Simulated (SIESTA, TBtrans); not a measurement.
## Green-function transport: 9 atomic layers of Si(001), Si-terminated, between Fe(100) leads (relaxed at zero bias, lead layers held)

Aim: how much does the transmission of 9 atomic layers of Si(001), Si-terminated, between Fe(100) leads (relaxed at zero bias, lead layers held) hang on the level of theory, and what does each level cost? The current runs along the third cell vector; the first and last atoms are layers of the leads.

Calculated with SIESTA 5.4.2 and TBtrans 5.4.2; PBE, numerical atomic orbitals (DZP), PseudoDojo norm-conserving files converted to PSML; other levels are named step by step, in the first sound run; inputs show where later runs differ.

Report form: the programs' logs are mostly left out.

### 1. Starting point

The cell holds 43 atoms: 34 Fe and 9 Si. Its edges and angles: a = 4.002 Å, b = 4.002 Å, c = 36.268 Å, α = 90.0°, β = 90.0°, γ = 90.0°. Regions: left electrode layer, 12 atoms (12 Fe); scattering region, 19 atoms (10 Fe and 9 Si); right electrode layer, 12 atoms (12 Fe). The structure's axis is c.

### 2. Relaxation with the leads held

Contact distances set the coupling to the leads, so they are relaxed before any transport step; the lead layers are held so that they stay copies of the electrode cell.

File RELAX.fdf:

```
SystemLabel RELAX
NumberOfAtoms 43
NumberOfSpecies 2
%block ChemicalSpeciesLabel
  1 26 Fe
  2 14 Si
%endblock ChemicalSpeciesLabel
LatticeConstant 1.0 Ang
%block LatticeVectors
  4.002224 0.000000 0.000000
  0.000000 4.002224 0.000000
  0.000000 0.000000 36.268281
%endblock LatticeVectors
AtomicCoordinatesFormat Ang
%block AtomicCoordinatesAndAtomicSpecies
  0.000000 0.000000 0.707500 1
  2.001112 2.001112 0.707500 1
  2.001112 0.000000 2.122500 1
  0.000000 2.001112 2.122500 1
  0.000000 0.000000 3.537500 1
  2.001112 2.001112 3.537500 1
  2.001112 0.000000 4.952500 1
  0.000000 2.001112 4.952500 1
  0.000000 0.000000 6.367500 1
  2.001112 2.001112 6.367500 1
  2.001112 0.000000 7.782500 1
  0.000000 2.001112 7.782500 1
  0.000000 0.000000 9.197500 1
  2.001112 2.001112 9.197500 1
  2.001112 0.000000 10.612500 1
  0.000000 2.001112 10.612500 1
  0.000000 0.000000 12.127640 2
  2.001112 0.000000 13.452390 2
  2.001112 2.001112 14.777140 2
  0.000000 2.001112 16.101890 2
  0.000000 0.000000 17.426640 2
  2.001112 0.000000 18.751390 2
  2.001112 2.001112 20.076140 2
  0.000000 2.001112 21.400890 2
  0.000000 0.000000 22.725640 2
  2.001112 0.000000 24.240781 1
  0.000000 2.001112 24.240781 1
  0.000000 0.000000 25.655781 1
  2.001112 2.001112 25.655781 1
  2.001112 0.000000 27.070781 1
  0.000000 2.001112 27.070781 1
  0.000000 0.000000 28.485781 1
  2.001112 2.001112 28.485781 1
  2.001112 0.000000 29.900781 1
  0.000000 2.001112 29.900781 1
  0.000000 0.000000 31.315781 1
  2.001112 2.001112 31.315781 1
  2.001112 0.000000 32.730781 1
  0.000000 2.001112 32.730781 1
  0.000000 0.000000 34.145781 1
  2.001112 2.001112 34.145781 1
  2.001112 0.000000 35.560781 1
  0.000000 2.001112 35.560781 1
%endblock AtomicCoordinatesAndAtomicSpecies
%block DM.InitSpin
  1 2.50
  2 2.50
  3 2.50
  4 2.50
  5 2.50
  6 2.50
  7 2.50
  8 2.50
  9 2.50
  10 2.50
  11 2.50
  12 2.50
  13 2.50
  14 2.50
  15 2.50
  16 2.50
  26 2.50
  27 2.50
  28 2.50
  29 2.50
  30 2.50
  31 2.50
  32 2.50
  33 2.50
  34 2.50
  35 2.50
  36 2.50
  37 2.50
  38 2.50
  39 2.50
  40 2.50
  41 2.50
  42 2.50
  43 2.50
%endblock DM.InitSpin
XC.Functional GGA
XC.Authors PBE
PAO.BasisSize DZP
PAO.EnergyShift 0.01 Ry
PAO.SplitNorm 0.15
Mesh.Cutoff 200 Ry
ElectronicTemperature 1200 K
Spin polarized
MaxSCFIterations 100
SCF.MustConverge false
SCF.DM.Tolerance 0.001
SCF.H.Tolerance 0.01 eV
SCF.Mixer.Method Pulay
SCF.Mixer.Weight 0.1
SCF.Mixer.History 8
WriteMullikenPop 1
%block kgrid.MonkhorstPack
  3 0 0 0.0
  0 3 0 0.0
  0 0 1 0.0
%endblock kgrid.MonkhorstPack
MD.TypeOfRun Broyden
MD.Steps 14
MD.MaxForceTol 0.1 eV/Ang
MD.MaxDispl 0.15 Ang
Geometry.Must.Converge false
WriteForces true
WriteMDXmol true
%block Geometry.Constraints
  atom [1 -- 12]
  atom [32 -- 43]
%endblock Geometry.Constraints
```

Command:

```console
$ OMP_NUM_THREADS=1 mpirun -n 4 siesta RELAX.fdf > relax.out
```

Wall time 30 min (4 MPI ranks of AMD EPYC 7R13 (Zen 3), shared host); peak memory 1.2 GiB.

Relaxation path:

```csv
step,energy less that of the first step (eV)
1,0.0000
2,-0.0934
3,-0.3185
4,-0.3227
5,-0.3568
6,-0.3625
7,-0.3774
8,-0.3827
9,-0.3821
10,-0.3861
```

The atoms that moved most (Å):

```
atom     dx     dy      dz  length
Si17  0.000  0.000  -0.174   0.174
Si25  0.000  0.000   0.172   0.172
Fe27  0.000  0.000  -0.117   0.117
Fe15  0.000  0.000   0.110   0.110
Si18  0.000  0.000  -0.098   0.098
Si24  0.000  0.000   0.097   0.097
Si23  0.000  0.000   0.073   0.073
Si19  0.000  0.000  -0.073   0.073
```

Numbers from this step:

```yaml
free_energy: -116961.8250 eV
fermi_energy: -4.544 eV
orbitals: 763
largest_force_component_on_a_free_atom: 0.09755 eV/Å
geometry_steps: 11
```

Mulliken moment by element, in μB:

```
element  atoms   mean  spread (r.m.s.)  least  largest
     Fe     34   2.27             0.07   2.21     2.44
     Si      9  -0.03             0.08  -0.17     0.04
```

The atoms farthest from the mean of their element:

| atom | x, y, z (Å) | Mulliken moment (μB) |
| --- | --- | --- |
| Fe13 | 0.00, 0.00, 9.24 | 2.44 |
| Fe16 | 0.00, 2.00, 10.64 | 2.44 |
| Fe26 | 2.00, 0.00, 24.21 | 2.44 |
| Fe28 | 0.00, 0.00, 25.59 | 2.42 |
| Si25 | 0.00, 0.00, 22.90 | -0.17 |
| Si17 | 0.00, 0.00, 11.95 | -0.17 |
| Fe14 | 2.00, 2.00, 9.23 | 2.37 |
| Fe30 | 2.00, 0.00, 27.04 | 2.36 |

The path lists 10 of the run's 11 geometries; the energy of the last one is missing from the table. From the first geometry to the last the energy changes by -0.387 eV.

### 3. One principal layer of the lead

This step: PBE, numerical atomic orbitals (DZP), PseudoDojo norm-conserving files converted to PSML; periodic bulk run (SIESTA 5.4.2).

System of this step: principal layer of the lead. The cell holds 12 atoms: 12 Fe. Its edges and angles: a = 4.002 Å, b = 4.002 Å, c = 8.490 Å, α = 90.0°, β = 90.0°, γ = 90.0°. The structure's axis is c.

First the electrode alone: a periodic run of one principal layer, saved for the self-energies. Its Fermi level is the reference for all that follows.

File ELEC.fdf:

```
SystemLabel ELEC
NumberOfAtoms 12
NumberOfSpecies 2
%block ChemicalSpeciesLabel
  1 26 Fe
  2 14 Si
%endblock ChemicalSpeciesLabel
LatticeConstant 1.0 Ang
%block LatticeVectors
  4.002224 0.000000 0.000000
  0.000000 4.002224 0.000000
  0.000000 0.000000 8.490000
%endblock LatticeVectors
AtomicCoordinatesFormat Ang
%block AtomicCoordinatesAndAtomicSpecies
  0.000000 0.000000 0.707500 1
  2.001112 2.001112 0.707500 1
  2.001112 0.000000 2.122500 1
  0.000000 2.001112 2.122500 1
  0.000000 0.000000 3.537500 1
  2.001112 2.001112 3.537500 1
  2.001112 0.000000 4.952500 1
  0.000000 2.001112 4.952500 1
  0.000000 0.000000 6.367500 1
  2.001112 2.001112 6.367500 1
  2.001112 0.000000 7.782500 1
  0.000000 2.001112 7.782500 1
%endblock AtomicCoordinatesAndAtomicSpecies
%block DM.InitSpin
  1 2.50
  2 2.50
  3 2.50
  4 2.50
  5 2.50
  6 2.50
  7 2.50
  8 2.50
  9 2.50
  10 2.50
  11 2.50
  12 2.50
%endblock DM.InitSpin
XC.Functional GGA
XC.Authors PBE
PAO.BasisSize DZP
PAO.EnergyShift 0.01 Ry
PAO.SplitNorm 0.15
Mesh.Cutoff 300 Ry
ElectronicTemperature 300 K
Spin polarized
MaxSCFIterations 200
SCF.MustConverge true
SCF.DM.Tolerance 0.0001
SCF.H.Tolerance 0.001 eV
SCF.Mixer.Method Pulay
SCF.Mixer.Weight 0.05
SCF.Mixer.History 10
WriteMullikenPop 1
%block kgrid.MonkhorstPack
  6 0 0 0.0
  0 6 0 0.0
  0 0 12 0.0
%endblock kgrid.MonkhorstPack
Diag.ParallelOverK true
TS.HS.Save true
TS.DE.Save true
```

Command:

```console
$ OMP_NUM_THREADS=1 mpirun -n 4 siesta ELEC.fdf > periodic.lead.out
```

The job ended after 67 s (4 MPI ranks; peak memory 0.94 GiB).

Numbers from this step:

| Property | Result |
| --- | --- |
| free energy | -40915.9490 eV |
| Fermi energy | -4.727 eV |
| orbitals | 228 |
| largest coupling past the next principal layer | 0 eV |

Mulliken moment by atom:

```
atom  Mulliken moment (μB)
 Fe1                  2.22
 Fe2                  2.22
 Fe3                  2.22
 Fe4                  2.22
 Fe5                  2.22
 Fe6                  2.22
 Fe7                  2.22
 Fe8                  2.22
 Fe9                  2.22
Fe10                  2.22
Fe11                  2.22
Fe12                  2.22
```

SIESTA lists orbital radii in bohr. The longest on the lead's atoms, 6.58 bohr, is 3.48 Å, so two such orbitals overlap up to 6.96 Å; the nearest atoms of layers two apart are 10.11 Å apart. The projectors of the pseudopotentials let the Hamiltonian reach a little farther than the overlap.

A principal layer may touch only the next one. The stored Hamiltonian has no element past the next layer.

### 4. The junction at zero bias, case PBE, DZP, periodic

This step: PBE, numerical atomic orbitals (DZP), PseudoDojo norm-conserving files converted to PSML; periodic run of the junction (SIESTA 5.4.2).

System of this step: 9 atomic layers of Si(001), Si-terminated, between Fe(100) leads as built, then relaxed. The cell holds 43 atoms: 34 Fe and 9 Si. Its edges and angles: a = 4.002 Å, b = 4.002 Å, c = 36.268 Å, α = 90.0°, β = 90.0°, γ = 90.0°. Regions: left electrode layer, 12 atoms (12 Fe); scattering region, 19 atoms (10 Fe and 9 Si); right electrode layer, 12 atoms (12 Fe). The structure's axis is c.

The junction runs as a periodic cell, and its Hamiltonian is saved for the transmission.

File DEV.fdf:

```
SystemLabel DEV
NumberOfAtoms 43
NumberOfSpecies 2
%block ChemicalSpeciesLabel
  1 26 Fe
  2 14 Si
%endblock ChemicalSpeciesLabel
LatticeConstant 1.0 Ang
%block LatticeVectors
  4.002224 0.000000 0.000000
  0.000000 4.002224 0.000000
  0.000000 0.000000 36.268281
%endblock LatticeVectors
AtomicCoordinatesFormat Ang
%block AtomicCoordinatesAndAtomicSpecies
  0.000000 0.000000 0.707500 1
  2.001112 2.001112 0.707500 1
  2.001112 0.000000 2.122500 1
  0.000000 2.001112 2.122500 1
  0.000000 0.000000 3.537500 1
  2.001112 2.001112 3.537500 1
  2.001112 0.000000 4.952500 1
  0.000000 2.001112 4.952500 1
  0.000000 0.000000 6.367500 1
  2.001112 2.001112 6.367500 1
  2.001112 0.000000 7.782500 1
  0.000000 2.001112 7.782500 1
  0.000000 -0.000000 9.240113 1
  2.001112 2.001112 9.232642 1
  2.001112 0.000000 10.722286 1
  -0.000000 2.001112 10.635114 1
  0.000000 0.000000 11.954110 2
  2.001112 0.000000 13.354221 2
  2.001112 2.001112 14.704532 2
  -0.000000 2.001112 16.067855 2
  0.000000 0.000000 17.426797 2
  2.001112 -0.000000 18.785738 2
  2.001112 2.001112 20.149070 2
  -0.000000 2.001112 21.498312 2
  0.000000 -0.000000 22.897435 2
  2.001112 0.000000 24.214822 1
  0.000000 2.001112 24.123878 1
  -0.000000 0.000000 25.594477 1
  2.001112 2.001112 25.616057 1
  2.001112 0.000000 27.037742 1
  0.000000 2.001112 27.042584 1
  0.000000 0.000000 28.485781 1
  2.001112 2.001112 28.485781 1
  2.001112 0.000000 29.900781 1
  0.000000 2.001112 29.900781 1
  0.000000 0.000000 31.315781 1
  2.001112 2.001112 31.315781 1
  2.001112 0.000000 32.730781 1
  0.000000 2.001112 32.730781 1
  0.000000 0.000000 34.145781 1
  2.001112 2.001112 34.145781 1
  2.001112 0.000000 35.560781 1
  0.000000 2.001112 35.560781 1
%endblock AtomicCoordinatesAndAtomicSpecies
%block DM.InitSpin
  1 2.50
  2 2.50
  3 2.50
  4 2.50
  5 2.50
  6 2.50
  7 2.50
  8 2.50
  9 2.50
  10 2.50
  11 2.50
  12 2.50
  13 2.50
  14 2.50
  15 2.50
  16 2.50
  26 2.50
  27 2.50
  28 2.50
  29 2.50
  30 2.50
  31 2.50
  32 2.50
  33 2.50
  34 2.50
  35 2.50
  36 2.50
  37 2.50
  38 2.50
  39 2.50
  40 2.50
  41 2.50
  42 2.50
  43 2.50
%endblock DM.InitSpin
XC.Functional GGA
XC.Authors PBE
PAO.BasisSize DZP
PAO.EnergyShift 0.01 Ry
PAO.SplitNorm 0.15
Mesh.Cutoff 300 Ry
ElectronicTemperature 300 K
Spin polarized
MaxSCFIterations 200
SCF.MustConverge true
SCF.DM.Tolerance 0.0001
SCF.H.Tolerance 0.001 eV
SCF.Mixer.Method Pulay
SCF.Mixer.Weight 0.05
SCF.Mixer.History 10
WriteMullikenPop 1
%block kgrid.MonkhorstPack
  6 0 0 0.0
  0 6 0 0.0
  0 0 2 0.0
%endblock kgrid.MonkhorstPack
%block TS.Elecs
  Left
  Right
%endblock TS.Elecs
%block TS.Elec.Left
  HS ELEC.TSHS
  DM-init bulk
  chemical-potential Left
  semi-inf-direction -A3
  electrode-position 1
  bulk true
  Eta 0.0001 eV
  Out-of-core true
  tbt.Out-of-core false
%endblock TS.Elec.Left
%block TS.Elec.Right
  HS ELEC.TSHS
  DM-init bulk
  chemical-potential Right
  semi-inf-direction +A3
  electrode-position end -1
  bulk true
  Eta 0.0001 eV
  Out-of-core true
  tbt.Out-of-core false
%endblock TS.Elec.Right
%block TS.ChemPots
  Left
  Right
%endblock TS.ChemPots
%block TS.ChemPot.Left
  mu V/2
  contour.eq
    begin
      C-Left
      T-Left
    end
%endblock TS.ChemPot.Left
%block TS.Contour.C-Left
  part circle
  from -110.0 eV + V/2 to -10 kT + V/2
  points 40
  method g-legendre
%endblock TS.Contour.C-Left
%block TS.Contour.T-Left
  part tail
  from prev to inf
  points 10
  method g-fermi
%endblock TS.Contour.T-Left
%block TS.ChemPot.Right
  mu -V/2
  contour.eq
    begin
      C-Right
      T-Right
    end
%endblock TS.ChemPot.Right
%block TS.Contour.C-Right
  part circle
  from -110.0 eV - V/2 to -10 kT - V/2
  points 40
  method g-legendre
%endblock TS.Contour.C-Right
%block TS.Contour.T-Right
  part tail
  from prev to inf
  points 10
  method g-fermi
%endblock TS.Contour.T-Right
TS.Elecs.Neglect.Principal true
TS.Contours.Eq.Pole 2.5 eV
%block TS.Contours.nEq
  neq
%endblock TS.Contours.nEq
%block TS.Contour.nEq.neq
  part line
  from -|V|/2 - 5 kT to |V|/2 + 5 kT
  delta 0.02 eV
  method mid-rule
%endblock TS.Contour.nEq.neq
Diag.ParallelOverK true
SaveElectrostaticPotential true
DM.UseSaveDM true
SolutionMethod diagon
TS.HS.Save true
```

Command:

```console
$ OMP_NUM_THREADS=1 mpirun -n 4 siesta DEV.fdf > periodic.scf0.out
```

The job ended after 33 min (4 MPI ranks; peak memory 1.8 GiB).

Numbers from this step:

```
free energy  : -116961.2342 eV
Fermi energy : -4.578 eV
orbitals     : 763
```

Mulliken moment by element, in μB:

```csv
element,atoms,mean,spread (r.m.s.),least,largest
Fe,34,2.29,0.09,2.21,2.49
Si,9,-0.04,0.08,-0.20,0.02
```

The atoms farthest from the mean of their element:

| atom | x, y, z (Å) | Mulliken moment (μB) |
| --- | --- | --- |
| Fe13 | 0.00, 0.00, 9.24 | 2.49 |
| Fe28 | 0.00, 0.00, 25.59 | 2.47 |
| Fe16 | 0.00, 2.00, 10.64 | 2.45 |
| Si25 | 0.00, 0.00, 22.90 | -0.20 |
| Si17 | 0.00, 0.00, 11.95 | -0.19 |
| Fe26 | 2.00, 0.00, 24.21 | 2.44 |
| Fe14 | 2.00, 2.00, 9.23 | 2.41 |
| Fe30 | 2.00, 0.00, 27.04 | 2.40 |

This run is periodic; the leads' self-energies come in only at the next step.

(Continued in part 2 of 3.)

[Logs are printed without paths, hosts, clocks, repeated set-up lines and the standing remarks that a program may print on its own settings, such as how far it seeks lower states.]

[Hosts, paths, dates, database ids (printed as entryN), source tags and the programs' standing remarks are cut or masked in the printed files.]
